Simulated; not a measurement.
# Phonon-limited resistivity of Ta2Fe in the C11b ordering

Wanted: the electron–phonon coupling λ, α²F(ω) and the phonon-limited resistivity of Ta2Fe in the C11b ordering, on meshes from cheap to dear.

Method: DFT PBE, scalar-relativistic, plane waves, PAW.

Report form: the programs' logs are mostly left out.

The structure was built from a prototype and need not be the compound's stable phase.

## 1. The starting structure

It takes space group I4/mmm (No. 139, tetragonal). The conventional cell has a = 3.177 Å, b = 3.177 Å, c = 9.530 Å, α = 90.00°, β = 90.00°, γ = 90.00°. Nearest to Fe lie 8 Ta at 2.75 Å. Nearest to Ta lie 4 Fe at 2.75 Å and 4 Ta at 2.75 Å. Farther neighbours are not listed.

As a file:

```cif
data_structure
_symmetry_space_group_name_H-M 'I4/mmm'
_symmetry_Int_Tables_number 139
_cell_length_a 3.1767
_cell_length_b 3.1767
_cell_length_c 9.5300
_cell_angle_alpha 90.000
_cell_angle_beta 90.000
_cell_angle_gamma 90.000
_cell_volume 96.17
loop_
_atom_site_label
_atom_site_type_symbol
_atom_site_symmetry_multiplicity
_atom_site_Wyckoff_symbol
_atom_site_fract_x
_atom_site_fract_y
_atom_site_fract_z
_atom_site_occupancy
Fe1 Fe 2 a 0.00000 0.00000 0.00000 1
Ta1 Ta 4 e 0.00000 0.00000 0.33333 1
```

## 2. Rough relaxation

Large forces or a large pressure at the start call for a first relaxation with loose thresholds.

Contents of input.yaml:

```yaml
crystal:
  lattice:
    - [3.17667, 0.0, 0.0]
    - [0.0, 3.17667, 0.0]
    - [1.58833, 1.58833, 4.765]
  atoms:
    - { symbol: Fe, position: [0.0, 0.0, 0.0], spin: 1.29 }
    - { symbol: Ta, position: [0.66666667, 0.66666667, 0.66666667], spin: -0.18 }
    - { symbol: Ta, position: [0.33333333, 0.33333333, 0.33333333], spin: -0.18 }
kpoints:
  mp_grid: { grid: [6, 6, 6] }
hamiltonian:
  xc: pbe
scf:
  occupations: { method: gaussian, width: 0.1 }
output:
  forces: true
  stress: true
  eigenvalues: true
  populations: true
magnetization:
  spin_polarized: true
relax:
  adjacent_minimum: "off"
  f_tol: 0.05
  max_steps: 80
  cell: { stress_tol: 0.5 }
```

On the command line:

```console
$ dft run input.yaml --threads 4 --pin off --max-ram 8192MiB --backend cpu --events-out ev --progress --plain --runs-dir out
```

Elapsed: 9.6 s, on 4 threads of Arm Neoverse V2, shared host; peak memory 0.34 GiB.

Step by step:

| step | energy less that of the first step (eV) | largest force component (eV/Å) | pressure (GPa) | volume (Å³) |
| --- | --- | --- | --- | --- |
| 1 | 0.0000 | 2.3783 | -1.26 | 48.08 |
| 2 | 0.0394 | 2.3903 | 0.82 | 47.62 |
| 3 | -0.2453 | 0.0940 | -1.75 | 47.82 |
| 4 | -0.2594 | 0.0429 | 1.00 | 47.22 |
| 5 | -0.2609 | 0.0439 | -0.59 | 47.59 |
| 6 | -0.2613 | 0.0042 | 0.01 | 47.46 |
| 7* | -0.2613 | 0.0043 | 0.02 | 47.46 |

Relaxation steps marked * repeat the geometry before them on a plane-wave basis chosen anew for their cell, so energy and pressure can jump there. Relaxation step 2 was tried and not accepted.

Forces are held to the 16 operations that the run works with; a distortion that breaks them can't arise in this run.

| conventional cell, symmetrised | before | after | change |
| --- | --- | --- | --- |
| a (Å) | 3.177 | 3.102 | -2.4 % |
| b (Å) | 3.177 | 3.102 | -2.4 % |
| c (Å) | 9.530 | 9.867 | +3.5 % |
| volume (Å³/atom) | 16.03 | 15.82 | -1.3 % |

The atoms that moved most (Å, as changes of fractional coordinates times the final cell):

| atom | dx | dy | dz | length |
| --- | --- | --- | --- | --- |
| Ta2 | 0.000 | 0.000 | 0.115 | 0.115 |
| Ta3 | 0.000 | 0.000 | -0.115 | 0.115 |

Final coordinates:

```xyz
3
Lattice="3.1016 0.0000 0.0000 0.0000 3.1016 0.0000 1.5508 1.5508 4.9334" Properties=species:S:1:pos:R:3 pbc="T T T"
Fe    0.0000    0.0000    0.0000
Ta    3.1016    3.1016    3.4039
Ta    1.5508    1.5508    1.5295
```

This step gave:

```yaml
magnetization: 0.7316 μB
absolute_magnetization: 1.734 μB
site_moments: 1.225, -0.1346, -0.1346 μB
pressure: 0.01923 GPa
volume_per_atom: 15.82 Å³
metallic_on_mesh: yes
gap_on_the_k_mesh: 0 eV
```

The largest force is now 0.0043 eV/Å and the largest stress component 0.063 GPa.

## 3. Relaxing cell and atoms

Lattice constant and positions set the bands and the force constants, so the cell is relaxed first.

input.yaml, the sections that differ from step 2:

```yaml
crystal:
  lattice:
    - [3.1016214281, 0.0, 1.6273e-06]
    - [0.0, 3.1016214281, 1.6273e-06]
    - [1.5508081257, 1.5508081257, 4.9334301594]
  atoms:
    - { symbol: Fe, position: [0.0, 0.0, 0.0], spin: 1.35 }
    - { symbol: Ta, position: [0.6550144373, 0.6550144373, 0.6899711255], spin: -0.15 }
    - { symbol: Ta, position: [0.3449855627, 0.3449855627, 0.3100288745], spin: -0.15 }
kpoints:
  mp_grid: { grid: [10, 10, 10] }
relax:
  adjacent_minimum: "off"
  f_tol: 0.005
  max_steps: 80
  cell: { stress_tol: 0.05 }
# hamiltonian, scf, output, magnetization: as in step 2
```

It took 22 s on 4 threads; peak memory 0.46 GiB.

Step by step:

| step | energy less that of the first step (eV) | largest force component (eV/Å) | pressure (GPa) | volume (Å³) |
| --- | --- | --- | --- | --- |
| 1 | 0.0000 | 0.0291 | -0.15 | 47.46 |
| 2 | 0.0000 | 0.0671 | 0.57 | 47.29 |
| 3 | -0.0003 | 0.0067 | -0.06 | 47.44 |
| 4 | -0.0003 | 0.0085 | 0.04 | 47.41 |
| 5 | -0.0003 | 0.0000 | 0.00 | 47.42 |
| 6 | -0.0003 | 0.0001 | 0.00 | 47.42 |

The log counts 1 steps on a newly chosen plane-wave basis, not all of them marked here; energy and pressure can jump at such steps. Relaxation step 2 was tried and not accepted.

| conventional cell, symmetrised | before | after | change |
| --- | --- | --- | --- |
| a (Å) | 3.102 | 3.106 | +0.1 % |
| b (Å) | 3.102 | 3.106 | +0.1 % |
| c (Å) | 9.867 | 9.830 | -0.4 % |
| volume (Å³/atom) | 15.82 | 15.81 | -0.1 % |

The relaxed structure:

```cif
data_structure
_symmetry_space_group_name_H-M 'P 1'
_symmetry_Int_Tables_number 1
_cell_length_a 3.1062
_cell_length_b 3.1062
_cell_length_c 5.3833
_cell_angle_alpha 73.232
_cell_angle_beta 73.232
_cell_angle_gamma 90.000
_cell_volume 47.42
loop_
_atom_site_label
_atom_site_type_symbol
_atom_site_fract_x
_atom_site_fract_y
_atom_site_fract_z
_atom_site_occupancy
Fe1 Fe 0.00000 0.00000 0.00000 1
Ta2 Ta 0.65533 0.65533 0.68935 1
Ta3 Ta 0.34467 0.34467 0.31065 1
```

This step gave:

```yaml
magnetization: 0.6685 μB
absolute_magnetization: 1.756 μB
site_moments: 1.205, -0.1449, -0.1449 μB
pressure: -0.003871 GPa
volume_per_atom: 15.81 Å³
```

The largest force is now 7.2e-5 eV/Å and the largest stress component 0.0059 GPa.

## 4. Relaxing tightly for phonons

No force is left; the cell is relaxed once more with another smearing and tight thresholds.

input.yaml, the sections that differ from step 3:

```yaml
crystal:
  lattice:
    - [3.1061950002, 0.0, 1.6297e-06]
    - [0.0, 3.1061950002, 1.6297e-06]
    - [1.5530949215, 1.5530949215, 4.9148305671]
  atoms:
    - { symbol: Fe, position: [0.0, 0.0, 0.0], spin: 1.33 }
    - { symbol: Ta, position: [0.6553251479, 0.6553251479, 0.6893497043], spin: -0.16 }
    - { symbol: Ta, position: [0.3446748521, 0.3446748521, 0.3106502957], spin: -0.16 }
scf:
  occupations: { method: gaussian, width: 0.15 }
relax:
  adjacent_minimum: "off"
  f_tol: 0.001
  max_steps: 60
  cell: { stress_tol: 0.01 }
# kpoints, hamiltonian, output, magnetization: as in step 3
```

Run time: 16 s. Hardware: 4 threads; peak memory 0.49 GiB; 60 s of CPU time.

Little changed from the start: no atom moved by 0.005 Å and no cell edge by 0.1 %.

This step gave:

```yaml
magnetization: 0.6822 μB
absolute_magnetization: 1.738 μB
site_moments: 1.204, -0.1404, -0.1404 μB
pressure: 0.002400 GPa
```

The largest force is now 7.1e-4 eV/Å and the largest stress component 0.0059 GPa, small enough for phonons.

## 5. Lattice stability: q 2×2×2, k 6×6×6

Couplings are defined for a stable lattice alone, so phonons come first.

Contents of input.yaml:

```yaml
crystal:
  lattice:
    - [3.106517682, 0.0, 1.6299e-06]
    - [0.0, 3.106517682, 1.6299e-06]
    - [1.5532562631, 1.5532562631, 4.9136024573]
  atoms:
    - { symbol: Fe, position: [0.0, 0.0, 0.0], spin: 1.32 }
    - { symbol: Ta, position: [0.6552951393, 0.6552951393, 0.6894097214], spin: -0.15 }
    - { symbol: Ta, position: [0.3447048607, 0.3447048607, 0.3105902786], spin: -0.15 }
kpoints:
  mp_grid: { grid: [6, 6, 6] }
hamiltonian:
  xc: pbe
scf:
  occupations: { method: gaussian, width: 0.15 }
output:
  eigenvalues: true
  populations: true
magnetization:
  spin_polarized: true
phonons:
  method: dfpt
  qmesh: [2, 2, 2]
  temperatures: { t_max: 1000, t_step: 50 }
  qpath:
    path:
      - [[0.0, 0.0, 0.0], [0.5, 0.5, 0.5], [0.5, 0.5, 0.75], [0.5, 0.0, 0.5], [0.0, 0.0, 0.0], [0.0, 0.0, 0.5], [0.45003592, 0.0, 0.72501796]]
      - [[0.54996408, 0.0, 0.27498204], [0.0, 0.0, 0.0]]
      - [[0.5, 0.5, 0.5], [0.54996408, 0.45003592, 0.5]]
      - [[0.45003592, 0.45003592, 0.95003592], [0.0, 0.0, 0.5]]
    npoints: 10
```

Wall time 93 s (4 threads); peak memory 1.1 GiB; 6 min of CPU time.

This step gave:

| Property | Result |
| --- | --- |
| magnetization | 0.7234 μB |
| absolute magnetization | 1.721 μB |
| site moments | 1.215, -0.1339, -0.1339 μB |
| zero point energy | 0.08244 eV/cell |
| share of imaginary modes in the plain interpolation between solved wavevectors | 0 |
| highest frequency, solved or plainly interpolated | 235.3 cm⁻¹ |
| Debye temperature (second moment) | 285 K |

Solved on the 2×2×2 mesh alone; all other wavevectors are interpolated. The phonon branches at the labelled points (cm⁻¹):

| point | branch 1 | branch 2 | branch 3 | branch 4 | branch 5 | branch 6 | branch 7 | branch 8 | branch 9 |
| --- | --- | --- | --- | --- | --- | --- | --- | --- | --- |
| Γ | 0 | 0 | 0 | 145 | 145 | 153 | 153 | 188 | 205 |
| halfway | 71 | 97 | 126 | 143 | 148 | 166 | 171 | 191 | 193 |
| X | 127 | 128 | 139 | 150 | 158 | 177 | 180 | 181 | 198 |
| halfway | 127 | 129 | 137 | 150 | 161 | 173 | 177 | 187 | 196 |
| P | 127 | 133 | 133 | 150 | 167 | 167 | 177 | 192 | 192 |
| halfway | 107 | 124 | 126 | 135 | 163 | 170 | 189 | 189 | 193 |
| N | 97 | 109 | 110 | 112 | 159 | 165 | 192 | 194 | 204 |
| halfway | 56 | 59 | 118 | 135 | 138 | 159 | 165 | 194 | 205 |
| Γ | 0 | 0 | 0 | 145 | 145 | 153 | 153 | 188 | 205 |
| halfway | 45 | 45 | 78 | 125 | 125 | 169 | 175 | 175 | 224 |
| M | 68 | 68 | 111 | 111 | 135 | 136 | 188 | 188 | 235 |
| halfway | 83 | 91 | 105 | 120 | 151 | 168 | 175 | 193 | 218 |
| S | 96 | 110 | 111 | 114 | 159 | 172 | 189 | 196 | 202 |
| jump to S0 | 96 | 110 | 111 | 114 | 159 | 172 | 189 | 196 | 202 |
| halfway | 54 | 59 | 126 | 136 | 141 | 157 | 159 | 199 | 201 |
| Γ | 0 | 0 | 0 | 145 | 145 | 153 | 153 | 188 | 205 |
| jump to X | 127 | 128 | 139 | 150 | 158 | 177 | 180 | 181 | 198 |
| halfway | 127 | 128 | 139 | 150 | 158 | 176 | 181 | 181 | 198 |
| R | 126 | 129 | 138 | 148 | 158 | 175 | 182 | 182 | 197 |
| jump to G | 126 | 129 | 138 | 148 | 158 | 175 | 182 | 182 | 197 |
| halfway | 99 | 107 | 108 | 142 | 157 | 161 | 181 | 192 | 206 |
| M | 68 | 68 | 111 | 111 | 135 | 136 | 188 | 188 | 235 |

Lowest modes at the softest wavevector of the mesh. The modes at q = (0.000, 0.000, 0.500) (shares of kinetic energy by element, %):

| mode | frequency (cm⁻¹) | Fe % | Ta % |
| --- | --- | --- | --- |
| 1 | 68.4 | 0 | 100 |
| 2 | 68.4 | 0 | 100 |
| 3 | 111.1 | 32 | 68 |
| 4 | 111.1 | 32 | 68 |
| 5 | 134.8 | 35 | 65 |
| 6 | 135.9 | 0 | 100 |

Displacements in mode 2 (68.4 cm⁻¹), the largest set to 1, in the home cell:
```
Fe1  0.00  0.00  0.00
Ta2 -0.05  1.00  0.00
Ta3 -0.05  1.00  0.00
```

Displacements in mode 6 (135.9 cm⁻¹), the largest set to 1, in the home cell:
```
Fe1  0.00  0.00  0.00
Ta2  0.00  0.00 -1.00
Ta3  0.00  0.00 -1.00
```

Among the solved wavevectors the lowest mode, translations apart, is 68.4 cm⁻¹, so these are real on this k mesh.

## 6. Electron–phonon run: q 2×2×2, k 6×6×6, scattering 8×8×8

A first run on coarse meshes.

Changes to input.yaml since step 5:

```diff
@@ -31 +31,5 @@
     npoints: 10
+  electrical_resistivity:
+    mesh: [8, 8, 8]
+    temperatures: [20.0, 50.0, 77.0, 100.0, 150.0, 200.0, 300.0, 400.0, 600.0, 800.0]
+  electron_occupations: "off"
```

Wall time 2.9 min (4 threads); peak memory 1.1 GiB.

This step gave:

- resistivity at 300 K: 18.86 μΩ cm, mean of the axes
- resistivity times mean free path: 12.01, 12.01, 14.26 × 10⁻¹⁶ Ω m² (xx, yy, zz)
- coupling constant λ, spin up: 0.4099
- coupling constant λ, spin down: 0.2837
- log mean phonon energy ħω_log, spin up: 17.03 meV
- log mean phonon energy ħω_log, spin down: 16.93 meV
- density of states at the Fermi level, spin up: 1.139 states/eV a spin and cell
- density of states at the Fermi level, spin down: 0.6158 states/eV a spin and cell
- transport coupling constant λ_tr, spin up: 0.4198, 0.4198, 0.4155 (xx, yy, zz)
- transport coupling constant λ_tr, spin down: 0.2765, 0.2765, 0.287 (xx, yy, zz)
- Drude plasma energy, spin up: 3.216, 3.216, 3.239 eV (xx, yy, zz)
- Drude plasma energy, spin down: 3.432, 3.432, 2.667 eV (xx, yy, zz)

Phonon-limited, linearised Boltzmann equation on a 8x8x8 mesh. Resistivity against temperature; values in μΩ cm:

| temperature (K) | along x | along z |
| --- | --- | --- |
| 20 | 0.0187 | 0.0276 |
| 50 | 0.722 | 0.978 |
| 77 | 2.30 | 3.08 |
| 100 | 3.94 | 5.26 |
| 150 | 7.48 | 10.0 |
| 200 | 10.8 | 14.5 |
| 300 | 16.9 | 22.7 |
| 400 | 22.8 | 30.5 |
| 600 | 34.0 | 45.4 |
| 800 | 44.8 | 59.7 |

By its own test the run is not converged in the mesh. λ = 0.366 and 18.9 μΩ cm at 300 K. The run's own test puts 116 % between its two finest meshes on the component of the resistivity at 300 K that moves most, so it is not converged. By the run's own test λ of one spin channel moves by 18 % between its two finest scattering meshes.

(Part 1 of 2 ends here.)

[Logs are printed without paths, hosts, clocks, repeated set-up lines and the standing remarks that a program may print on its own settings, such as how far it seeks lower states.]

[Hosts, paths, dates, database ids (printed as entryN), source tags and the programs' standing remarks are cut or masked in the printed files.]
